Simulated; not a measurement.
# The alpha-Al2Se3 ferroelectric layer monolayer under a gate

Wanted: Fermi level and gate voltage of the alpha-Al2Se3 ferroelectric layer monolayer as it is charged.

Main program and level: unnamed code; plane-wave DFT, PBE-D3(BJ), built-in PAW.

**1. The structure**

The cell holds 5 atoms: 3 Se and 2 Al. Its edges and angles: a = 3.790 Å, b = 3.790 Å, c = 44.212 Å, α = 90.0°, β = 90.0°, γ = 120.0°. Vacuum lies along c.

Structure file:

```cif
data_structure
_symmetry_space_group_name_H-M 'P 1'
_symmetry_Int_Tables_number 1
_cell_length_a 3.7900
_cell_length_b 3.7900
_cell_length_c 44.2121
_cell_angle_alpha 90.000
_cell_angle_beta 90.000
_cell_angle_gamma 120.000
_cell_volume 549.98
loop_
_atom_site_label
_atom_site_type_symbol
_atom_site_fract_x
_atom_site_fract_y
_atom_site_fract_z
_atom_site_occupancy
Se1 Se 0.00000 0.00000 0.42522 1
Al2 Al 0.33333 0.66667 0.45395 1
Se3 Se 0.33333 0.66667 0.50846 1
Al4 Al 0.66667 0.33333 0.54650 1
Se5 Se 0.00000 0.00000 0.57478 1
```

**2. Relaxation**

The starting cell is a guess, so the in-plane lattice and the atoms are relaxed first, with the slab cut off from its images along the normal.

input.yaml

```yaml
crystal:
  lattice:
    - [3.79, 0.0, 0.0]
    - [-1.895, 3.2822362803, 0.0]
    - [0.0, 0.0, 44.2121184616]
  atoms:
    - { symbol: Se, position: [0.0, 0.0, 0.4252227818] }
    - { symbol: Al, position: [0.3333333333, 0.6666666667, 0.453947641] }
    - { symbol: Se, position: [0.3333333333, 0.6666666667, 0.5084575826] }
    - { symbol: Al, position: [0.6666666667, 0.3333333333, 0.5465044269] }
    - { symbol: Se, position: [0.0, 0.0, 0.5747772182] }
  periodic: [true, true, false]
kpoints:
  mp_grid: { grid: [12, 12, 1] }
hamiltonian:
  xc: pbe
  dispersion: d3bj
scf:
  occupations: { method: fermi_dirac, width: 0.05 }
  convergence: { dr2_threshold: 1.0e-09 }
relax:
  f_tol: 0.004
  max_steps: 90
  cell: {}
output:
  write_potential: true
  write_density: true
  volumetric_format: npy
```

The run is started by

```
> dft run input.yaml --threads 4 --pin off --max-ram 16384MiB --backend cpu --events-out ev --progress --plain --runs-dir out
```

Numbers of over 12 decimals in the logs are rounded to 6 here.

The program printed:

```text
Warning: relax.cell: scf.convergence.dr2_threshold = 1e-9 eV is looser than the 1.81184051026e-10 eV advised for a relaxation that steers and ends on the stress (1e-10 eV for each atom of the cell: 5, times the square of relax.cell.stress_2d_tol = 0.05 N/m over 16.6 Å (the atoms' height at the walk's start and 5 Å past either face), 3.010e-2 GPa, over a crystal's default 0.05). What an SCF threshold leaves in a stress goes as its square root, and in the free energy as the threshold itself, and one threshold admits the most on a small cell: [figures from the program's tests cut] Set scf.convergence.dr2_threshold to 1.81184051026e-10 eV or tighter. [rest of the remark cut]
Engine: dft, x86_64-unknown-linux-gnu
Pseudopotentials: kind: paw
Pseudopotential: Se, paw, valence charge 16, recommended cutoff 420 eV (normal), Se.paw
Pseudopotential: Al, paw, valence charge 3, recommended cutoff 420 eV (normal), Al.paw
Functional definition: PBE
  parameter kappa = 0.804
  parameter beta = 0.066725
  exchange = pbe_x(kappa = kappa, mu = beta*pi^2/3)
  correlation = pbe_c(beta = beta)
Crystal: 5 atoms, lattice volume = 549.984 Å³
Basis set: ecut = 420 eV, 10755 PW (Γ), exchange–correlation on 54×54×600 points (8 copies of the dense FFT grid, shifted against one another)
Bands: 33, of which v1, the nominal top of the filled ones, is band 27 counted from 1 (26 counted from 0)
Symmetry: 6 space group operations
Space group: P3m1 (ITA 156), of the structure as read, at distance tolerance 8.2e-5 Å
k-points: 19 of 144 (time reversal used)
Non-local potential: Se, projectors of the file, l = 0: 2, l = 1: 2, l = 2: 3, l = 3: 1
Non-local potential: Al, projectors of the file, l = 0: 2, l = 1: 2, l = 2: 1
PAW form: soft (Blöchl's): semilocal exchange-correlation on the pseudo side does not see the compensation charge
PAW one-centre angular grid: Se, 590 points (default); XC on 64 Gauss nodes
PAW one-centre angular grid: Al, 110 points (default); XC on 64 Gauss nodes
Initial density: superposition of atomic densities (neutral atoms: chi_scale 0, normalization atom), corrected by the library's trained network
Initial wavefunctions: pseudopotential atomic-orbital guess
Functional: x = pbe(κ = 0.804, μ = 0.219515), c = pbe(β = 0.066725)
SCF iter   1: F=—  HF=-17487.480313 eV  |F-HF|=—  |Δ(HF+E_count)|=         —  Δρ=1.43e-3  dr2=3.06e-1  ethr=1.77e-3  ⟨swp⟩=13.7  Hψ=3976  notcnv=0
preconditioner: auto → Resta (q_TF=auto, 1.853 Å⁻¹)  ε∞=1.7  [insulator: Δε(μ)=1.759 eV  Ē_g=9.312 eV  σ=0.050 eV  W_gap=1.00  n_scr=26 (ndim 8)  ℏωp=7.8 eV  f_vac=0.765  D(μ)=0.00/eV (n_scr^D=0)  ε∞_Penn≈1.7  vacuum switching on, ρ_ref=6.3e-3 e/Å³]
SCF iter   2: F=—  HF=-17487.572636 eV  |F-HF|=—  |Δ(HF+E_count)|=   9.23e-2  Δρ=3.62e-3  dr2=1.50e0  ethr=5.67e-4  ⟨swp⟩=4.2  Hψ=1183  notcnv=0  defer=25  recentre
SCF iter   3: F=—  HF=-17487.447220 eV  |F-HF|=—  |Δ(HF+E_count)|=   1.25e-1  Δρ=3.93e-4  dr2=8.59e-3  ethr=5.67e-4  ⟨swp⟩=3.9  Hψ=1148  notcnv=0  defer=15
SCF iter   4: F=—  HF=-17487.445525 eV  |F-HF|=—  |Δ(HF+E_count)|=   1.69e-3  Δρ=2.31e-4  dr2=1.13e-3  ethr=1.59e-5  ⟨swp⟩=2.8  Hψ=1098  notcnv=0  defer=20
SCF iter   5: F=—  HF=-17487.445613 eV  |F-HF|=—  |Δ(HF+E_count)|=   8.79e-5  Δρ=8.94e-5  dr2=3.00e-4  ethr=2.09e-6  ⟨swp⟩=2.2  Hψ=832  notcnv=0  defer=20
SCF iter   6: F=—  HF=-17487.445602 eV  |F-HF|=—  |Δ(HF+E_count)|=   1.14e-5  Δρ=3.55e-5  dr2=2.92e-5  ethr=5.56e-7  ⟨swp⟩=2.0  Hψ=820  notcnv=0  defer=20
SCF iter   7: F=—  HF=-17487.445652 eV  |F-HF|=—  |Δ(HF+E_count)|=   5.01e-5  Δρ=1.29e-5  dr2=2.17e-6  ethr=5.41e-8  ⟨swp⟩=2.8  Hψ=908  notcnv=0  defer=20
SCF iter   8: F=—  HF=-17487.445635 eV  |F-HF|=—  |Δ(HF+E_count)|=   1.74e-5  Δρ=4.91e-6  dr2=1.37e-7  ethr=4.02e-9  ⟨swp⟩=2.8  Hψ=905  notcnv=0  defer=20
SCF iter   9: F=—  HF=-17487.445635 eV  |F-HF|=—  |Δ(HF+E_count)|=   2.84e-7  Δρ=1.12e-6  dr2=2.61e-8  ethr=2.53e-10  ⟨swp⟩=2.9  Hψ=965  notcnv=0  defer=20
SCF iter  10: F=—  HF=-17487.445635 eV  |F-HF|=—  |Δ(HF+E_count)|=   1.19e-9  Δρ=3.93e-7  dr2=1.46e-9  ethr=4.83e-11  ⟨swp⟩=3.1  Hψ=955  notcnv=0  defer=20
SCF iter  11: F=-17487.445635 eV  HF=-17487.445635 eV  |F-HF|=2.18e-9  |Δ(HF+E_count)|=   6.90e-9  Δρ=1.27e-7  dr2=1.03e-10  ethr=1.85e-12  ⟨swp⟩=10.6  Hψ=3880  notcnv=0
SCF 1 converged in 11 iterations: F = -17487.445635 eV  dr2 = 1.03e-10
  greatest PAW one-centre occupation: 1.000 electrons in one spin orbital (limit 2), on the Se atom at site 2 (counted from 0), in its partial waves of l = 2
relax step   1: F+E_penalty+E_count = -17487.44563481 eV  Δ(F+E_penalty+E_count) = +0.000e0 eV  max|allowed force component| = 1.137e0 eV/Å  Δτ_max = 0.0000 Å  P = -3.246 N/m  Ω = 549.984 Å³  fix = [c, alpha, beta]  reactions: c +0.000 N/m  (11 SCF iters, accepted)
Crystal: 5 atoms, lattice volume = 545.090 Å³
Basis set: ecut = 420 eV, 10707 PW (Γ), exchange–correlation on 54×54×600 points (8 copies of the dense FFT grid, shifted against one another)
Initial density: handed on by an earlier stage of this run
Initial wavefunctions: those handed on with the density
iter 1 solved again at ethr=2.62e-4 eV; its pass at ethr=3.10e-3 eV (dr2=1.41e-1 eV) is discarded
SCF iter   1: F=—  HF=-17487.662230 eV  |F-HF|=—  |Δ(HF+E_count)|=         —  Δρ=3.44e-3  dr2=1.45e-1  ethr=2.62e-4  ⟨swp⟩=2.4  Hψ=4264  notcnv=0
preconditioner: auto → Resta (q_TF=auto, 1.856 Å⁻¹)  ε∞=1.7  [insulator: Δε(μ)=1.781 eV  Ē_g=9.529 eV  σ=0.050 eV  W_gap=1.00  n_scr=26 (ndim 8)  ℏωp=7.8 eV  f_vac=0.773  D(μ)=0.00/eV (n_scr^D=0)  ε∞_Penn≈1.7  vacuum switching on, ρ_ref=6.6e-3 e/Å³]
SCF iter   2: F=—  HF=-17487.668630 eV  |F-HF|=—  |Δ(HF+E_count)|=   6.40e-3  Δρ=2.24e-3  dr2=2.94e-1  ethr=2.62e-4  ⟨swp⟩=4.8  Hψ=1758  notcnv=0  defer=22
SCF iter   3: F=—  HF=-17487.644722 eV  |F-HF|=—  |Δ(HF+E_count)|=   2.39e-2  Δρ=1.50e-3  dr2=4.62e-2  ethr=2.62e-4  ⟨swp⟩=4.5  Hψ=1108  notcnv=0  defer=24
SCF iter   4: F=—  HF=-17487.639746 eV  |F-HF|=—  |Δ(HF+E_count)|=   4.98e-3  Δρ=7.50e-4  dr2=4.28e-3  ethr=8.56e-5  ⟨swp⟩=2.8  Hψ=1047  notcnv=0  defer=23
SCF iter   5: F=—  HF=-17487.639421 eV  |F-HF|=—  |Δ(HF+E_count)|=   3.25e-4  Δρ=2.05e-4  dr2=2.08e-4  ethr=7.93e-6  ⟨swp⟩=2.5  Hψ=864  notcnv=0  defer=23
SCF iter   6: F=—  HF=-17487.639455 eV  |F-HF|=—  |Δ(HF+E_count)|=   3.49e-5  Δρ=7.29e-5  dr2=4.73e-5  ethr=3.86e-7  ⟨swp⟩=2.9  Hψ=955  notcnv=0  defer=23
SCF iter   7: F=—  HF=-17487.639560 eV  |F-HF|=—  |Δ(HF+E_count)|=   1.05e-4  Δρ=1.85e-5  dr2=2.36e-6  ethr=8.76e-8  ⟨swp⟩=3.0  Hψ=950  notcnv=0  defer=23
[...]
SCF iter   1: F=—  HF=-17487.655914 eV  |F-HF|=—  |Δ(HF+E_count)|=         —  Δρ=6.20e-4  dr2=4.10e-3  ethr=7.24e-6  ⟨swp⟩=3.1  Hψ=4131  notcnv=0
preconditioner: auto → Resta (q_TF=auto, 1.860 Å⁻¹)  ε∞=1.7  [insulator: Δε(μ)=1.569 eV  Ē_g=9.566 eV  σ=0.050 eV  W_gap=1.00  n_scr=26 (ndim 8)  ℏωp=7.8 eV  f_vac=0.772  D(μ)=0.00/eV (n_scr^D=0)  ε∞_Penn≈1.7  vacuum switching on, ρ_ref=6.6e-3 e/Å³]
SCF iter   2: F=—  HF=-17487.655509 eV  |F-HF|=—  |Δ(HF+E_count)|=   4.05e-4  Δρ=3.11e-4  dr2=4.33e-3  ethr=7.24e-6  ⟨swp⟩=2.9  Hψ=971  notcnv=0
SCF iter   3: F=—  HF=-17487.655301 eV  |F-HF|=—  |Δ(HF+E_count)|=   2.08e-4  Δρ=2.68e-4  dr2=2.63e-3  ethr=7.24e-6  ⟨swp⟩=3.4  Hψ=977  notcnv=0
SCF iter   4: F=—  HF=-17487.655062 eV  |F-HF|=—  |Δ(HF+E_count)|=   2.38e-4  Δρ=1.40e-4  dr2=2.44e-4  ethr=4.87e-6  ⟨swp⟩=1.7  Hψ=718  notcnv=0
SCF iter   5: F=—  HF=-17487.655036 eV  |F-HF|=—  |Δ(HF+E_count)|=   2.62e-5  Δρ=4.42e-5  dr2=1.61e-5  ethr=4.51e-7  ⟨swp⟩=2.7  Hψ=905  notcnv=0
SCF iter   6: F=—  HF=-17487.655147 eV  |F-HF|=—  |Δ(HF+E_count)|=   1.11e-4  Δρ=1.84e-5  dr2=2.03e-6  ethr=2.99e-8  ⟨swp⟩=2.9  Hψ=910  notcnv=0
SCF iter   7: F=—  HF=-17487.655130 eV  |F-HF|=—  |Δ(HF+E_count)|=   1.71e-5  Δρ=4.62e-6  dr2=9.04e-8  ethr=3.76e-9  ⟨swp⟩=2.9  Hψ=927  notcnv=0
SCF iter   8: F=—  HF=-17487.655130 eV  |F-HF|=—  |Δ(HF+E_count)|=   9.38e-8  Δρ=1.31e-6  dr2=8.07e-9  ethr=1.67e-10  ⟨swp⟩=3.1  Hψ=996  notcnv=0
SCF iter   9: F=-17487.655130 eV  HF=-17487.655130 eV  |F-HF|=7.02e-10  |Δ(HF+E_count)|=   1.08e-8  Δρ=2.72e-7  dr2=4.38e-10  ethr=1.85e-12  ⟨swp⟩=9.3  Hψ=4558  notcnv=0
SCF 3 converged in 9 iterations: F = -17487.655130 eV  dr2 = 4.38e-10
relax step   3: F+E_penalty+E_count = -17487.65512982 eV  Δ(F+E_penalty+E_count) = -1.558e-2 eV  max|allowed force component| = 1.531e-1 eV/Å  Δτ_max = 0.0253 Å  P = -0.146 N/m  Ω = 538.154 Å³  energy of the carried Pulay correction = +3.229e-4 eV  fix = [c, alpha, beta]  reactions: c -0.000 N/m  (9 SCF iters, accepted)
[...]
relax step   4: F+E_penalty+E_count = -17487.65634121 eV  Δ(F+E_penalty+E_count) = -1.211e-3 eV  max|allowed force component| = 1.590e-2 eV/Å  Δτ_max = 0.0079 Å  P = -0.012 N/m  Ω = 536.441 Å³  energy of the carried Pulay correction = +3.702e-4 eV  fix = [c, alpha, beta]  reactions: c -0.000 N/m  (8 SCF iters, accepted)
[...]
relax step   5: F+E_penalty+E_count = -17487.65639253 eV  Δ(F+E_penalty+E_count) = -5.132e-5 eV  max|allowed force component| = 2.655e-3 eV/Å  Δτ_max = 0.0031 Å  P = -0.009 N/m  Ω = 536.254 Å³  energy of the carried Pulay correction = +3.754e-4 eV  fix = [c, alpha, beta]  reactions: c -0.000 N/m  (7 SCF iters, accepted)
Initial wavefunctions: pseudopotential atomic-orbital guess (no wavefunctions were taken with the density)
iter 1 solved again at ethr=1.03e-6 eV; its pass at ethr=3.10e-3 eV (dr2=5.58e-4 eV) is discarded
SCF iter   1: F=—  HF=-17487.655967 eV  |F-HF|=—  |Δ(HF+E_count)|=         —  Δρ=6.70e-6  dr2=8.51e-8  ethr=1.03e-6  ⟨swp⟩=5.1  Hψ=6134  notcnv=0
eigensolver tolerance schedule: the retry pair's looser diagonalisation over-reported the residual by 6548.27 of it (diagonalisation noise at an unbounded share of the residual, at the tolerance the schedule requests for it); recorded, not acted on — ethr = c·dr2/N_el stays at c = 1.0e-1
preconditioner: auto → Resta (q_TF=auto, 1.861 Å⁻¹)  ε∞=1.7  [insulator: Δε(μ)=1.633 eV  Ē_g=9.583 eV  σ=0.050 eV  W_gap=1.00  n_scr=26 (ndim 8)  ℏωp=7.9 eV  f_vac=0.772  D(μ)=0.00/eV (n_scr^D=0)  ε∞_Penn≈1.7  vacuum switching on, ρ_ref=6.7e-3 e/Å³]
SCF iter   2: F=—  HF=-17487.656046 eV  |F-HF|=—  |Δ(HF+E_count)|=   7.91e-5  Δρ=3.65e-6  dr2=1.48e-7  ethr=1.58e-10  ⟨swp⟩=5.1  Hψ=2083  notcnv=0
SCF iter   3: F=—  HF=-17487.656046 eV  |F-HF|=—  |Δ(HF+E_count)|=   5.14e-8  Δρ=2.46e-6  dr2=2.06e-7  ethr=1.58e-10  ⟨swp⟩=2.5  Hψ=809  notcnv=0
SCF iter   4: F=—  HF=-17487.656046 eV  |F-HF|=—  |Δ(HF+E_count)|=   2.97e-9  Δρ=1.32e-6  dr2=1.24e-8  ethr=1.58e-10  ⟨swp⟩=2.8  Hψ=805  notcnv=0
SCF iter   5: F=-17487.656046 eV  HF=-17487.656046 eV  |F-HF|=1.83e-9  |Δ(HF+E_count)|=   8.02e-9  Δρ=5.67e-7  dr2=6.44e-10  ethr=1.85e-12  ⟨swp⟩=15.1  Hψ=5127  notcnv=0
SCF 6 converged in 5 iterations: F = -17487.656046 eV  dr2 = 6.44e-10
relax step   6: F+E_penalty+E_count = -17487.65604609 eV  Δ(F+E_penalty+E_count) = +3.464e-4 eV  max|allowed force component| = 2.662e-3 eV/Å  Δτ_max = 0.0000 Å  P = -0.012 N/m  Ω = 536.254 Å³  fix = [c, alpha, beta]  reactions: c -0.000 N/m  stress off target by 1.22e-2 N/m on what of the cell is left free  SCF on the basis re-selected at this cell (its energy is not comparable with the rows above)  (5 SCF iters)
basis re-selected at this cell: Δ(F+E_penalty+E_count) = +3.464e-4 eV, ΔP = -0.003 N/m vs the last step (what re-selecting the basis moved, of the pressure what is left beyond the Pulay correction that the steps carried, after the strain that the cell walked since its last selection, with what the two solves' SCF thresholds leave and, on support functions, any second-order correction that the steps lacked; it is no m [...]
SCF converged after 5 iterations
Free energy (F): -17487.656046 eV
Harris-Foulkes:  -17487.656046 eV  (|F-HF|=1.83e-9)
Internal energy: -17487.656046 eV  (E = F + TS)
E sigma→0 (E₀):  -17487.656046 eV
Entropy (-TS):   -0.000000 eV (-0.000 meV/atom)
Fermi energy:    -4.686951 eV
--- Per-component energies (eV) ---
  E_band       = -1836.954904
  E_kinetic    = 404.666286
  E_local      = -184751.442696  (includes V_loc(G=0)·N_el)
  E_nonlocal   = -1768.833113
  E_hartree    = 91990.638384
  E_xc         = -393.634003
  E_vxc        = -354.504407  (∫ρ·V_xc dr)
  E_paw        = -6667.217496  (= ΣΔE_a)
  E_vpaw       = 651.885084  (= ΣTr[D̂ρ^β])
  E_aug_tail   = -0.001780  (compensation charges beyond the density's cutoff)
  E_ewald      = 83699.490610
  E_disp       = -1.322240  (pairwise vdW)
  E_smearing   = -0.000000  (= −TS)
  E_closure    = -0.000000  (closes the sum)
  Σ components = -17487.656046   (vs F -17487.656046, Δ=0.00e0)
--- Forces (eV/Å), atoms counted from 1 ---
  atom   1  Se     0.00000000    -0.00000000     0.00044880
  atom   2  Al    -0.00000000     0.00000000    -0.00266315
  atom   3  Se     0.00000000    -0.00000000     0.00129267
  atom   4  Al     0.00000000    -0.00000000     0.00141756
  atom   5  Se    -0.00000000     0.00000000    -0.00050320
  max |Σ_I F_I| component: 7.31e-6 eV/Å
--- 2D stress c σ (N/m, compression-positive) ---
       -0.012230       0.000000       0.000000
        0.000000      -0.012230       0.000000
        0.000000       0.000000      -0.000000
  P = ½ c Tr σ = -0.0122 N/m
--- Band table (eV; the first three rows and the last of 19) ---
  k-point 0: bands = [... 23 lower, -6.0080, -6.0080, -5.5740, -5.5740, -3.6866, -2.3992, -1.5063, -1.2797, ... 2 higher]
  k-point 1: bands = [... 23 lower, -6.3852, -6.2054, -5.9155, -5.5276, -3.2695, -2.0409, -1.5498, -1.0688, ... 2 higher]
  k-point 2: bands = [... 23 lower, -6.7670, -6.5773, -6.3545, -5.5506, -2.8107, -2.0628, -1.5809, -0.8438, ... 2 higher]
  k-point 18: bands = [... 23 lower, -8.3653, -8.1979, -7.5304, -5.9594, -3.4106, -2.3187, -0.7860, -0.7524, ... 2 higher]
  the weakly bound empty levels are not read free of the cell's end (no_gap_told)
--- Relaxed structure (5 steps of the walk, 5 accepted, 1 SCFs on fresh bases) ---
  F+E_penalty+E_count = -17487.65604609 eV   max|allowed force component| = 2.662e-3 eV/Å   (the final SCF, on the basis selected at the relaxed cell)
  cell:  # Å, volume = 536.2539 Å³
    - [3.742392, -3.523711749287953e-18, 0]
    - [-1.871196, 3.241006, 0]
    - [0, 0, 44.2121184616]
  atoms:
    - { symbol: Se, position: [-1.4802973661453342e-17, -3.3306690739077814e-17, 0.429973] }
    - { symbol: Al, position: [0.333333, 0.666667, 0.455801] }
    - { symbol: Se, position: [0.333333, 0.666667, 0.508088] }
    - { symbol: Al, position: [0.666667, 0.333333, 0.543603] }
    - { symbol: Se, position: [-1.4802973661453342e-17, -3.3306690739077814e-17, 0.571445] }
```

The job ended after 40 s (4 threads of Intel Xeon Platinum 8375C at 2.90GHz (Ice Lake), shared host; peak memory 1 GiB; 2.5 min of CPU time).

The steps of the relaxation:

```
step  energy less that of the first step (eV)  largest force component (eV/Å)  volume (Å³)
   1                                   0.0000                          1.1365       549.98
   2                                  -0.1939                          0.4053       545.09
   3                                  -0.2095                          0.1531       538.15
   4                                  -0.2107                          0.0159       536.44
   5                                  -0.2108                          0.0027       536.25
  6*                                  -0.2104                          0.0027       536.25
```

Relaxation steps marked * repeat the geometry before them on a plane-wave basis chosen anew for their cell, so energy and pressure can jump there.

Forces are held to the 6 operations that the run works with; a distortion that breaks them can't arise in this run.

```
cell as run  before  after  change
      a (Å)   3.790  3.742  -1.3 %
      b (Å)   3.790  3.742  -1.3 %
```

The atoms that moved most (Å, along periodic axes as changes of fractional coordinates times the final cell, across vacuum about the mean position):

```
atom     dx     dy      dz  length
 Se1  0.000  0.000   0.210   0.210
 Se5  0.000  0.000  -0.147   0.147
 Al4  0.000  0.000  -0.128   0.128
 Al2  0.000  0.000   0.082   0.082
 Se3  0.000  0.000  -0.016   0.016
```

Final coordinates:

```xyz
5
Lattice="3.7424 0.0000 0.0000 -1.8712 3.2410 0.0000 0.0000 0.0000 44.2121" Properties=species:S:1:pos:R:3
Se    0.0000    0.0000   19.0100
Al    0.0000    2.1607   20.1519
Se    0.0000    2.1607   22.4637
Al    1.8712    1.0803   24.0338
Se    0.0000    0.0000   25.2648
```

The lattice constant a goes from 3.790 to 3.742 Å.

(Continued in part 2 of 4.)

[Logs are printed without paths, hosts, clocks, repeated set-up lines and the standing remarks that a program may print on its own settings, such as how far it seeks lower states.]

[Hosts, paths, dates, database ids (printed as entryN), source tags and the programs' standing remarks are cut or masked in the printed files.]

[Maps of the electrostatic potential energy from the program leave out the sawtooth potential of an applied field or a dipole correction, so their vacuum need not be flat; planar profiles and work functions include it.]
